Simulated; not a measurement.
# 5-layer 1T-SbTeI (AA) in a perpendicular field, part 3 of 3

Wanted: the out-of-plane response of the 5-layer 1T-SbTeI (AA). A positive field points along +c.

Plane-wave DFT, PBE-D3(BJ), built-in PAW.

So far. Step 6 (Single point, field 0.1 V/Å): The dipole is 0.440 e·Å, 0.284 e·Å from its value without field, and the gap 0.037 eV.

**7. Atoms held, field 0.2 V/Å**

input.yaml

```yaml
crystal:
  lattice:
    - [4.2443031134, 0.0, 0.0]
    - [-2.1221515567, 3.6756743176, 0.0]
    - [0.0, 0.0, 48.9429341642]
  atoms:
    - { symbol: I, position: [0.6666666667, 0.3333333333, 0.1838876266] }
    - { symbol: Sb, position: [0.0, 0.0, 0.2257089454] }
    - { symbol: Te, position: [0.3333333333, 0.6666666667, 0.2603767035] }
    - { symbol: I, position: [0.6666666667, 0.3333333333, 0.3229097634] }
    - { symbol: Sb, position: [0.0, 0.0, 0.3648852672] }
    - { symbol: Te, position: [0.3333333333, 0.6666666667, 0.3994283011] }
    - { symbol: I, position: [0.6666666667, 0.3333333333, 0.4617447413] }
    - { symbol: Sb, position: [0.0, 0.0, 0.5037324696] }
    - { symbol: Te, position: [0.3333333333, 0.6666666667, 0.5382553667] }
    - { symbol: I, position: [0.6666666667, 0.3333333333, 0.600591305] }
    - { symbol: Sb, position: [0.0, 0.0, 0.6425585756] }
    - { symbol: Te, position: [0.3333333333, 0.6666666667, 0.6770872891] }
    - { symbol: I, position: [0.6666666667, 0.3333333333, 0.7397275662] }
    - { symbol: Sb, position: [0.0, 0.0, 0.7816140859] }
    - { symbol: Te, position: [0.3333333333, 0.6666666667, 0.8161123734] }
kpoints:
  mp_grid: { grid: [12, 12, 1] }
  band_path:
    path: [[0, 0, 0], [0.5, 0, 0], [0.33333333, 0.33333333, 0], [0, 0, 0]]
    npoints: 16
hamiltonian:
  xc: pbe
  dispersion: d3bj
scf:
  occupations: { method: fermi_dirac, width: 0.02585 }
  convergence: { dr2_threshold: 1.0e-10 }
efield:
  axis: 3
  dipole_correction: true
  ramp_position: 0.97
  ramp_width: 0.06
  amplitude: 0.2
output:
  write_potential: true
  write_density: true
  volumetric_format: npy
```

Run with:

```
$ dft run input.yaml --threads 4 --pin off --max-ram 12288MiB --backend cpu --events-out ev --progress --plain --runs-dir out
```

Numbers of over 12 decimals in the logs are rounded to 6 here.

What it wrote:

```text
[...]
Crystal: 15 atoms, lattice volume = 763.543 Å³
Basis set: ecut = 420 eV, 14869 PW (Γ)
Bands: 144, of which v1, the nominal top of the filled ones, is band 120 counted from 1 (119 counted from 0)
Symmetry: 6 space group operations
[...]
k-points: 19 of 144 (time reversal used)
[...]
k-point 0: bands = [... 116 lower, 3.3605, 3.3605, 3.6335, 4.0643, 4.3142, 4.6737, 4.7237, 4.7237, ... 20 higher]
  k-point 1: bands = [... 116 lower, 3.3808, 3.5492, 3.8532, 4.2033, 4.4239, 4.7251, 4.8375, 4.9133, ... 20 higher]
  k-point 2: bands = [... 116 lower, 3.3562, 3.4601, 3.7786, 4.1520, 4.5176, 4.9615, 5.0996, 5.2873, ... 20 higher]
  k-point 18: bands = [... 116 lower, 2.7791, 2.8108, 3.1389, 3.6138, 5.0612, 5.6133, 5.6400, 6.0051, ... 20 higher]
[key lines of the parts left out:]
SCF converged after 24 iterations
Free energy (F): -104895.935646 eV
Fermi energy:    4.296554 eV
Dipole field:    D = 0.170955 V/Å  (p = 0.721361 e·Å, saw-weighted, corrected)
```

The job ended after 5.1 min (4 threads of Arm Neoverse V2, shared host; peak memory 4.5 GiB; 20 min of CPU time).

The dipole is 0.721 e·Å, 0.565 e·Å from its value without field, and the gap 0.094 eV.

**8. Atoms held, field 0.3 V/Å**

Changes to input.yaml since step 7:

```diff
@@ -37,4 +37,6 @@
   ramp_width: 0.06
-  amplitude: 0.2
+  amplitude: 0.3
 output:
+  dos: { projected: true, e_range: [-6, 5] }
+  bader: true
   write_potential: true
@@ -42 +44,2 @@
   volumetric_format: npy
+  elf: true
```

What it wrote:

```text
[...]
Crystal: 15 atoms, lattice volume = 763.543 Å³
Basis set: ecut = 420 eV, 14869 PW (Γ)
Bands: 144, of which v1, the nominal top of the filled ones, is band 120 counted from 1 (119 counted from 0)
Symmetry: 6 space group operations
[...]
k-points: 19 of 144 (time reversal used)
[...]
1     Sb      0.7146     0.0000
     2     Te     -0.3301     0.0000
     3      I     -0.3725     0.0000
     4     Sb      0.6996     0.0000
     5     Te     -0.3262     0.0000
     6      I     -0.3727     0.0000
     7     Sb      0.6988     0.0000
[...]
11     Te     -0.3273     0.0000
    12      I     -0.3739     0.0000
    13     Sb      0.7132     0.0000
    14     Te     -0.3413     0.0000
  estimated error of the sums over rays = 6.1e-4 e
[key lines of the parts left out:]
SCF converged after 24 iterations
Free energy (F): -104896.021685 eV
Fermi energy:    4.292633 eV
Dipole field:    D = 0.236510 V/Å  (p = 0.997979 e·Å, saw-weighted, corrected)
```

The job ended after 5.5 min (4 threads; peak memory 5.1 GiB; 22 min of CPU time).

The dipole is 0.998 e·Å, 0.842 e·Å from its value without field, and the gap 0.203 eV.

**9. Response, atoms held**

This step: plane-wave DFT, PBE-D3(BJ), built-in PAW; response to a field along the normal, atoms held.

The dipoles give the slope, and the difference of two potentials shows where the field is screened.

Numbers from this step:

```
equivalent conductor thickness p/(ε₀AE) : 32.95 Å
distance between the outer atoms        : 30.94 Å
```

Dipole of the cell against applied field:

```
applied field (V/Å)  dipole of the cell (e·Å)
             -0.050                    0.0136
              0.000                     0.156
              0.050                     0.298
              0.100                     0.440
              0.200                     0.721
              0.300                     0.998
```

Local field over the applied field, running mean. From the potentials at -0.05 and 0.05 V/Å; running mean over 2.5 Å. The local field over applied field by z:

z (Å), local field over applied field and a bar from the least value:
```
        5      0.995 ##############################
        6      0.961 #############################
        7      0.784 ########################
        8      0.450 ##############
        9      0.145 #####
       10      0.035 #
       11      0.016 #
       12      0.012 #
       13      0.022 #
       14      0.040 #
       15      0.030 #
       16      0.011 
       17      0.003 
       18      0.002 
       19      0.002 
       20      0.012 #
       21      0.018 #
       22      0.014 #
       23      0.005 
       24      0.001 
       25      0.001 
       26      0.004 
       27      0.016 #
       28      0.020 #
       29      0.012 #
       30      0.004 
       31      0.002 
       32      0.002 
       33      0.011 
       34      0.032 #
       35      0.032 #
       36      0.012 #
       37      0.005 
       38     -0.005 
       39      0.014 #
       40      0.137 ####
       41      0.442 #############
       42      0.768 #######################
       43      0.951 #############################
       44      0.993 ##############################
```

Electrons, planar mean, per unit field. The induced electron density by z:

z (Å), induced electron density (e/Å³ per V/Å) and a bar from the least value:
```
        5    0.00002 ##############
        6    0.00018 ###############
        7    0.00131 ####################
        8    0.00335 ##############################
        9    0.00083 ##################
       10   -0.00004 ##############
       11    0.00003 ##############
       12    0.00009 ###############
       13   -0.00036 ############
       14   -0.00008 ##############
       15    0.00027 ###############
       16    0.00001 ##############
       17    0.00000 ##############
       18    0.00004 ##############
       19   -0.00002 ##############
       20   -0.00010 ##############
       21   -0.00003 ##############
       22    0.00011 ###############
       23    0.00001 ##############
       24   -0.00001 ##############
       25    0.00004 ##############
       26   -0.00003 ##############
       27   -0.00012 ##############
       28    0.00004 ##############
       29    0.00011 ###############
       30   -0.00001 ##############
       31    0.00000 ##############
       32    0.00002 ##############
       33   -0.00008 ##############
       34   -0.00026 #############
       35    0.00023 ###############
       36    0.00018 ###############
       37   -0.00022 #############
       38    0.00024 ###############
       39   -0.00045 ############
       40   -0.00089 ##########
       41   -0.00298 
       42   -0.00140 ########
       43   -0.00024 #############
       44   -0.00003 ##############
```

The smaller of the gaps on the path and on the k-mesh, counted as 0 under 0.03 eV. The gap by applied field:

```
applied field (V/Å)  gap (eV)
             -0.050         0
              0.000         0
              0.050         0
              0.100    0.0371
              0.200    0.0943
              0.300     0.203
```

By hand: between -0.05 and 0.05 V/Å the dipole changes by 0.2844 e·Å, a slope of 2.844 e·Å²/V. A perfect conductor of thickness t has p = ε₀AEt, so t = 180.95 × 2.844 / 15.601 = 32.99 Å (e/ε₀ = 180.95 V·Å, A in Å²).

The induced dipole is that of a conductor 32.95 Å thick.

**10. Varying the input**

This step: plane-wave DFT, PBE-D3(BJ), built-in PAW.

An input spoilt on purpose, to show how the run answers: it repeats the earlier run at 0.05 V/Å with efield.amplitude from 0.05 to 1.5, and scf.max_iter set to 60.

Changes to input.yaml since step 8:

```diff
@@ -32,2 +32,3 @@
   convergence: { dr2_threshold: 1.0e-10 }
+  max_iter: 60
 efield:
@@ -37,6 +38,4 @@
   ramp_width: 0.06
-  amplitude: 0.3
+  amplitude: 1.5
 output:
-  dos: { projected: true, e_range: [-6, 5] }
-  bader: true
   write_potential: true
@@ -44,2 +43 @@
   volumetric_format: npy
-  elf: true
```

What it wrote:

```text
[...]
Crystal: 15 atoms, lattice volume = 763.543 Å³
Basis set: ecut = 420 eV, 14869 PW (Γ)
Bands: 144, of which v1, the nominal top of the filled ones, is band 120 counted from 1 (119 counted from 0)
Symmetry: 6 space group operations
[...]
k-points: 19 of 144 (time reversal used)
[...]
SCF iter   1: F=—  HF=-104921.209996 eV  |F-HF|=—  |Δ(HF+E_count)|=         —  Δρ=5.25e-2  dr2=4.63e3  ethr=3.10e-3  p=5.259 e·Å  D=1.25e0 V/Å  ΔV_dip=-61.00 eV  dr2_dipole=6.12e3  V_vac-E_F(+/−)=11.54/8.47 eV  ⟨swp⟩=10.6  Hψ=13250  notcnv=0  defer=139
[...]
SCF iter  30: F=-104899.146304 eV  HF=-104899.146304 eV  |F-HF|=2.91e-11  |Δ(HF+E_count)|=  1.16e-10  Δρ=6.47e-8  dr2=6.18e-11  ethr=1.00e-12  p=4.248 e·Å  D=1.01e0 V/Å  ΔV_dip=-49.27 eV  dr2_dipole=2.18e-11  V_vac-E_F(+/−)=13.60/-0.63 eV  ⟨swp⟩=24.0  Hψ=18523  notcnv=0
WARN: efield: at this solve's end the planar-averaged density reaches 7.58e-5 e/Å³ inside the ramp window [0.9496, 0.0922] (bound 1e-5 e/Å³); the window's nearer edge stands 4.49 Å from this solve's nearest atom along the axis. Its free energy, forces, stress, dipole, levels and responses can be off, and this figure does not tell by how much. A short vacuum, a low `basis.ecutwfc` or `basis.ecutrho_ratio` and negative occupations (`scf.occupations.method`) can put density there. See the manual's quickstart, § The vacuum guard
SCF 1 converged in 30 iterations: F = -104899.146304 eV  dr2 = 6.18e-11
[...]
SCF converged after 30 iterations
Free energy (F): -104899.146304 eV
[...]
Internal energy: -104899.144027 eV  (E = F + TS)
E sigma→0 (E₀):  -104899.145165 eV
Entropy (-TS):   -0.002276 eV (-0.152 meV/atom)
Fermi energy:    4.266172 eV
Dipole field:    D = 1.006638 V/Å  (p = 4.247612 e·Å, saw-weighted, corrected)
Work function:   not extracted (applied field tilts the vacuum); planar V_es + V_field profile in the machine report
[...]
Vacuum region:   at the solve's end the planar-averaged density reaches 7.58e-5 e/Å³ inside the ramp window [0.9496, 0.0922] (bound 1e-5 e/Å³)
[...]
--- Band table (eV; the first three rows and the last of 19) ---
  k-point 0: bands = [... 116 lower, 3.3418, 3.3418, 3.6713, 4.0493, 4.1220, 4.5865, 4.6714, 4.6714, ... 20 higher]
  k-point 1: bands = [... 116 lower, 3.3497, 3.5655, 3.8539, 4.2129, 4.3350, 4.6357, 4.7772, 4.7843, ... 20 higher]
  k-point 2: bands = [... 116 lower, 3.3106, 3.4529, 3.7726, 4.1612, 4.4080, 4.8944, 5.0445, 5.0918, ... 20 higher]
  k-point 18: bands = [... 116 lower, 2.7353, 2.8419, 3.0992, 3.5837, 5.0799, 5.5513, 5.6136, 5.9605, ... 20 higher]
```

Elapsed: 6.4 min, on 4 threads; peak memory 4.5 GiB.

```
                     quantity  this run  earlier run  difference
dipole along the normal (e·Å)     4.248       0.2981         3.9
```

The applied field differs between the two, so the dipoles differ in any case.

In so strong a field the program warns of density in the ramp of the sawtooth; these numbers are not the system's.

**11. The same run with other settings: scf.mixing.preconditioner = "kerker_dos"**

Another changed input: it repeats the earlier run at 0.05 V/Å with scf.mixing.preconditioner to kerker_dos.

Changes to input.yaml since step 10:

```diff
@@ -32,3 +32,3 @@
   convergence: { dr2_threshold: 1.0e-10 }
-  max_iter: 60
+  mixing: { preconditioner: kerker_dos }
 efield:
@@ -38,3 +38,3 @@
   ramp_width: 0.06
-  amplitude: 1.5
+  amplitude: 0.05
 output:
```

What it wrote:

```text
[...]
Crystal: 15 atoms, lattice volume = 763.543 Å³
Basis set: ecut = 420 eV, 14869 PW (Γ)
Bands: 144, of which v1, the nominal top of the filled ones, is band 120 counted from 1 (119 counted from 0)
Symmetry: 6 space group operations
[...]
k-points: 19 of 144 (time reversal used)
[...]
SCF iter  54: F=-104895.859127 eV  HF=-104895.859127 eV  |F-HF|=7.28e-11  |Δ(HF+E_count)|=  8.29e-10  Δρ=2.58e-8  dr2=2.09e-11  ethr=1.00e-12  p=0.298 e·Å  D=7.06e-2 V/Å  ΔV_dip=-3.46 eV  dr2_dipole=1.98e-11  V_vac-E_F(+/−)=3.95/5.14 eV  ⟨swp⟩=15.1  Hψ=14119  notcnv=0
SCF 1 converged in 54 iterations: F = -104895.859127 eV  dr2 = 2.09e-11
[...]
SCF converged after 54 iterations
Stability not checked: this state was not tested for a lower state beside it, because the mixer in use, unlike msr1, does not test its closes by its own steps (another_mixer; see scf.mixing.algorithm and scf.lower_state_search)
Free energy (F): -104895.859127 eV
[...]
Internal energy: -104895.856997 eV  (E = F + TS)
E sigma→0 (E₀):  -104895.858062 eV
Entropy (-TS):   -0.002130 eV (-0.142 meV/atom)
Fermi energy:    4.305772 eV
Dipole field:    D = 0.070638 V/Å  (p = 0.298066 e·Å, saw-weighted, corrected)
Work function:   not extracted (applied field tilts the vacuum); planar V_es + V_field profile in the machine report
[...]
--- Band table (eV; the first three rows and the last of 19) ---
  k-point 0: bands = [... 116 lower, 3.4042, 3.4042, 3.6409, 4.0884, 4.2747, 4.6557, 4.6766, 4.6766, ... 20 higher]
  k-point 1: bands = [... 116 lower, 3.4251, 3.5472, 3.8677, 4.2378, 4.3778, 4.6928, 4.7903, 4.8861, ... 20 higher]
  k-point 2: bands = [... 116 lower, 3.4008, 3.4569, 3.7927, 4.1915, 4.4720, 4.9404, 5.0525, 5.2794, ... 20 higher]
  k-point 18: bands = [... 116 lower, 2.7757, 2.8420, 3.1524, 3.6521, 5.0196, 5.5966, 5.5996, 5.9632, ... 20 higher]
```

It took 6.7 min on 4 threads; peak memory 4.5 GiB; 27 min of CPU time.

Numbers from this step:

| Property | Result |
| --- | --- |
| energy at zero smearing | -104895.8581 eV |
| dipole along the normal | 0.2981 e·Å |

The electronic bands at the labelled points (eV, zero at the Fermi level):

```
  point  band 117  band 118  band 119  band 120  band 121  band 122  band 123  band 124
      Γ     -0.90     -0.90     -0.66     -0.22     -0.03      0.35      0.37      0.37
halfway     -1.22     -1.00     -0.86     -0.43      0.32      0.83      1.00      1.19
      M     -1.64     -1.45     -1.22     -0.94      0.38      0.83      1.03      1.21
halfway     -1.57     -1.37     -1.05     -0.74      0.86      1.01      1.19      1.45
      K     -1.53     -1.46     -1.15     -0.65      0.71      1.29      1.29      1.66
halfway     -1.19     -0.99     -0.68     -0.28      0.56      0.83      1.10      1.30
      Γ     -0.90     -0.90     -0.66     -0.22     -0.03      0.35      0.37      0.37
```

```
                     quantity  this run  earlier run  difference
dipole along the normal (e·Å)    0.2981       0.2981      1.5e-5
```

The dipole moves by under 0.5 % or 5e-5 e·Å. The run took 54 SCF cycles against 29.

Of the bands kept, 1 crosses the Fermi level on this path.

**12. Results**

```
gap without field                          : none
work function, upper face                  : 3.65 eV
step between the vacuum levels             : -1.81 eV
equivalent conductor thickness, atoms held : 32.9 Å
```

The induced dipole equals that of a perfect conductor 32.95 Å thick, while the outer atoms lie 30.94 Å apart. The two faces differ: the vacuum level above lies 1.81 eV lower than the one below. A gap of 0.20 eV has opened at 0.3 V/Å. Spin-orbit coupling is left out, which matters for the bands of elements this heavy.

[Logs are printed without paths, hosts, clocks, repeated set-up lines and the standing remarks that a program may print on its own settings, such as how far it seeks lower states.]

[Hosts, paths, dates, database ids (printed as entryN), source tags and the programs' standing remarks are cut or masked in the printed files.]

[Maps of the electrostatic potential energy from the program leave out the sawtooth potential of an applied field or a dipole correction, so their vacuum need not be flat; planar profiles and work functions include it.]
